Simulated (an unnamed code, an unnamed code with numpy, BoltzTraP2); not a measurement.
# Strain and the band edges of CsH (invented, NiAs type), part 2 of 2

Aim: how do the band edges of CsH (invented, NiAs type) move and split under small strains? The cell was relaxed beforehand at this level; its volume lies 5.7 % over that of the starting entry.

unnamed code; DFT PBEsol, scalar-relativistic, plane waves, PAW.

So far. Step 5 (Strained cell: uniform, -0.5 %): The pressure is 0.16 GPa. Step 5 (Strained cell: uniform, -0.5 %): The run ends at a pressure of 0.16 GPa.

### Step 8. Strained cell: along z, +0.5 %

A stretch along z gives the potentials and stresses for that axis.

The cell differs from the one that the last finished run ended in (a 4.262 → 4.284 Å, c 7.686 → 7.724 Å; other edges change by under 0.2 %).

File input.yaml:

```yaml
crystal:
  lattice:
    - [4.2836901746, 0.0, 0.0]
    - [-2.1418450873, 3.7097845132, 0.0]
    - [0.0, 0.0, 7.7242017092]
  atoms:
    - { symbol: Cs, position: [0.0, 0.0, 0.0] }
    - { symbol: Cs, position: [0.0, 0.0, 0.5] }
    - { symbol: H, position: [0.3333333333, 0.6666666667, 0.25] }
    - { symbol: H, position: [0.6666666667, 0.3333333333, 0.75] }
kpoints:
  mp_grid: { grid: [6, 6, 4] }
hamiltonian:
  xc: pbesol
scf:
  occupations: { method: gaussian, width: 0.01 }
  n_extra_bands: 7
output:
  forces: true
  stress: true
  eigenvalues: true
  eigenstates:
    kpoints:
      - [0.5, 0.5, 0.0]
      - [0.0, 0.5, 0.0]
      - [0.5, 0.0, 0.0]
      - [0.0, 0.0, 0.0]
      - [0.5, 0.5, 0.0]
      - [0.0, 0.5, 0.0]
      - [0.5, 0.0, 0.0]
  write_potential: true
  volumetric_format: npy
```

Started as:

```
dft run input.yaml --threads 2 --pin off --max-ram 5120MiB --backend cpu --events-out ev --progress --plain --runs-dir out
```

Numbers of over 12 decimals in the logs are rounded to 6 here.

Log:

```text
[...]
Crystal: 4 atoms, lattice volume = 122.750 Å³
Basis set: ecut = 420 eV, 2383 PW (Γ), exchange–correlation on 60×60×108 points (8 copies of the dense FFT grid, shifted against one another)
Bands: 17, of which v1, the nominal top of the filled ones, is band 10 counted from 1 (9 counted from 0)
Symmetry: 24 space group operations
[...]
k-points: 21 of 144
[...]
k-point 0: bands = [... 6 lower, -4.1785, -4.0690, 1.7830, 3.5171, 6.0778, 7.0792, 8.5277, 8.5277, ... 3 higher]
  k-point 1: bands = [... 6 lower, -4.2005, -4.2005, 2.0267, 3.2015, 6.4577, 7.2536, 8.6346, 8.6346, ... 3 higher]
  k-point 2: bands = [... 6 lower, -4.2530, -4.2530, 2.5884, 2.5884, 7.1198, 7.1198, 8.9272, 8.9272, ... 3 higher]
  k-point 20: bands = [... 6 lower, -4.6182, -4.6182, 3.0476, 3.0476, 6.9799, 6.9799, 8.8664, 8.8664, ... 3 higher]
[key lines of the parts left out:]
SCF converged after 6 iterations
Free energy (F): -11203.492039 eV
Fermi energy:    4.665130 eV
P = ⅓ Tr σ = -0.0614 GPa (-0.614 kbar)
```

Run time: 2 s. Hardware: 2 threads of Arm Neoverse V2, shared host; peak memory 0.36 GiB.

From the run's Fermi level; bands 1 to 10 are filled. Levels at the listed points:

```tsv
k1	k2	k3	band 8 (eV)	band 9 (eV)	band 10 (eV)	band 11 (eV)	band 12 (eV)	band 13 (eV)
0.5	0.5	0	-8.623	-2.331	-1.006	1.006	2.386	2.837
0	0.5	0	-8.623	-2.331	-1.006	1.006	2.386	2.837
0.5	0	0	-8.623	-2.331	-1.006	1.006	2.386	2.837
0	0	0	-8.734	-2.882	-1.148	1.413	2.414	3.863
0.5	0.5	0	-8.623	-2.331	-1.006	1.006	2.386	2.837
0	0.5	0	-8.623	-2.331	-1.006	1.006	2.386	2.837
0.5	0	0	-8.623	-2.331	-1.006	1.006	2.386	2.837
```

At this level the gap is 2.01 eV on the k-mesh of the self-consistent run, which can miss the band edges.

### Step 9. Strained cell: along z, -0.5 %

The same strain reversed: the difference of the two runs gives the linear term.

The cell differs from the one that the last finished run ended in (c 7.724 → 7.647 Å).

Changes to input.yaml since step 8:

```diff
@@ -4,3 +4,3 @@
     - [-2.1418450873, 3.7097845132, 0.0]
-    - [0.0, 0.0, 7.7242017092]
+    - [0.0, 0.0, 7.6473439808]
   atoms:
```

Log:

```text
[...]
Crystal: 4 atoms, lattice volume = 121.528 Å³
Basis set: ecut = 420 eV, 2371 PW (Γ), exchange–correlation on 60×60×108 points (8 copies of the dense FFT grid, shifted against one another)
Bands: 17, of which v1, the nominal top of the filled ones, is band 10 counted from 1 (9 counted from 0)
Symmetry: 24 space group operations
[...]
k-points: 21 of 144
[...]
k-point 0: bands = [... 6 lower, -4.0858, -3.9469, 1.8449, 3.5997, 6.1881, 7.1596, 8.5843, 8.5843, ... 3 higher]
  k-point 1: bands = [... 6 lower, -4.1101, -4.1101, 2.0938, 3.2807, 6.5752, 7.3599, 8.6955, 8.6955, ... 3 higher]
  k-point 2: bands = [... 6 lower, -4.1675, -4.1675, 2.6624, 2.6624, 7.2486, 7.2486, 9.0006, 9.0006, ... 3 higher]
  k-point 20: bands = [... 6 lower, -4.5501, -4.5501, 3.1115, 3.1115, 7.0517, 7.0517, 8.9677, 8.9677, ... 3 higher]
[key lines of the parts left out:]
SCF converged after 6 iterations
Free energy (F): -11203.491984 eV
Fermi energy:    4.735467 eV
P = ⅓ Tr σ = 0.0688 GPa (0.688 kbar)
```

Wall time 2 s (2 threads); peak memory 0.36 GiB; 3.7 s of CPU time.

From the run's Fermi level; bands 1 to 10 are filled. Levels at the listed points:

```tsv
k1	k2	k3	band 8 (eV)	band 9 (eV)	band 10 (eV)	band 11 (eV)	band 12 (eV)	band 13 (eV)
0.5	0.5	0	-8.573	-2.354	-0.9957	0.9957	2.422	2.836
0	0.5	0	-8.573	-2.354	-0.9957	0.9957	2.422	2.836
0.5	0	0	-8.573	-2.354	-0.9957	0.9957	2.422	2.836
0	0	0	-8.682	-2.891	-1.136	1.453	2.424	3.849
0.5	0.5	0	-8.573	-2.354	-0.9957	0.9957	2.422	2.836
0	0.5	0	-8.573	-2.354	-0.9957	0.9957	2.422	2.836
0.5	0	0	-8.573	-2.354	-0.9957	0.9957	2.422	2.836
```

The run ends at a pressure of 0.07 GPa.

### Step 10. Deformation potentials

Levels of different cells share no zero. Differences between bands need none; single edges are taken against the potential at the nuclei and a deep semicore band.

This step: DFT PBEsol, scalar-relativistic, plane waves, PAW (unnamed code with numpy post-processing).

This step gave:

```yaml
conduction_volume_potential: 1.724 eV, from the deepest semicore band
valence_volume_potential: -0.243 eV, from the deepest semicore band
longitudinal_constants: 17.8, 17.8, 33.1 GPa, along x, y and z of the run's Cartesian frame, ions relaxed
modulus_for_uniform_scaling_voigt: 10.4 GPa
bulk_modulus: 10.1 GPa
volume_deformation_potential_of_the_gap: 1.967 eV, dE_gap/dlnV
pressure_coefficient_of_the_gap: -194.9 meV/GPa
```

Central differences at +-0.005; hydro per unit volume strain; mean over a degenerate set; potential at the nuclei: smooth potential under a Gaussian of 0.2 Å, mean over atoms; neither reference gives absolute potentials. Deformation, by row:

```tsv
strain	band	point	kx (Å⁻¹)	ky (Å⁻¹)	kz (Å⁻¹)	dE/d(strain), from the electrostatic potential at the nuclei (eV)	the same from the deepest semicore band (eV)	lowest branch less the mean (eV)	highest branch less the mean (eV)
hydro	conduction	M	-0.733	0.423	0	1.799	1.724	-	-
hydro	conduction	Γ	0	0	0	-0.236	-0.311	-	-
hydro	valence	M	-0.733	0.423	0	-0.168	-0.243	-	-
xx	conduction	M	-0.733	0.423	0	1.709	1.736	-	-
xx	conduction	M	0	-0.847	0	1.494	1.521	-	-
xx	conduction	Γ	0	0	0	1.081	1.108	-	-
xx	valence	M	-0.733	0.423	0	-0.529	-0.501	-	-
xx	valence	M	0	-0.847	0	0.115	0.143	-	-
zz	conduction	M	-0.733	0.423	0	2.119	1.842	-	-
zz	conduction	Γ	0	0	0	-2.873	-3.15	-	-
zz	valence	M	-0.733	0.423	0	0.124	-0.153	-	-
```

One per cent more volume, by uniform scaling, moves the gap of 2.00 eV by +20 meV.

### Step 11. Results

| Quantity | Value |
| --- | --- |
| conduction volume potential | 1.724 eV, from the deepest semicore band |
| valence volume potential | -0.243 eV, from the deepest semicore band |
| longitudinal constants | 17.8, 17.8, 33.1 GPa, along x, y and z of the run's Cartesian frame, ions relaxed |
| modulus for uniform scaling (Voigt) | 10.4 GPa |
| bulk modulus | 10.1 GPa |
| volume deformation potential of the gap | 1.967 eV, dE_gap/dlnV |
| pressure coefficient of the gap | -194.9 meV/GPa |

**Reading.** The gap changes by 1.97 eV per unit of uniform volume strain, and by -195 meV per GPa of hydrostatic pressure. Uniform shrinking of the cell narrows the gap. Differences between bands need no reference. Shifts of a single edge depend on the reference, and neither one used here is absolute. Spin–orbit coupling is left out, which can shift and split bands of the heavier elements. The structure was built on a prototype and is not known to exist; its stability against other structures was not tested.

[Launcher and loader lines and one remark on files are left out of these logs.]

[Logs are printed without paths, hosts, clocks, repeated set-up lines and the standing remarks that a program may print on its own settings, such as how far it seeks lower states.]

[Hosts, paths, dates, database ids (printed as entryN), source tags and the programs' standing remarks are cut or masked in the printed files.]
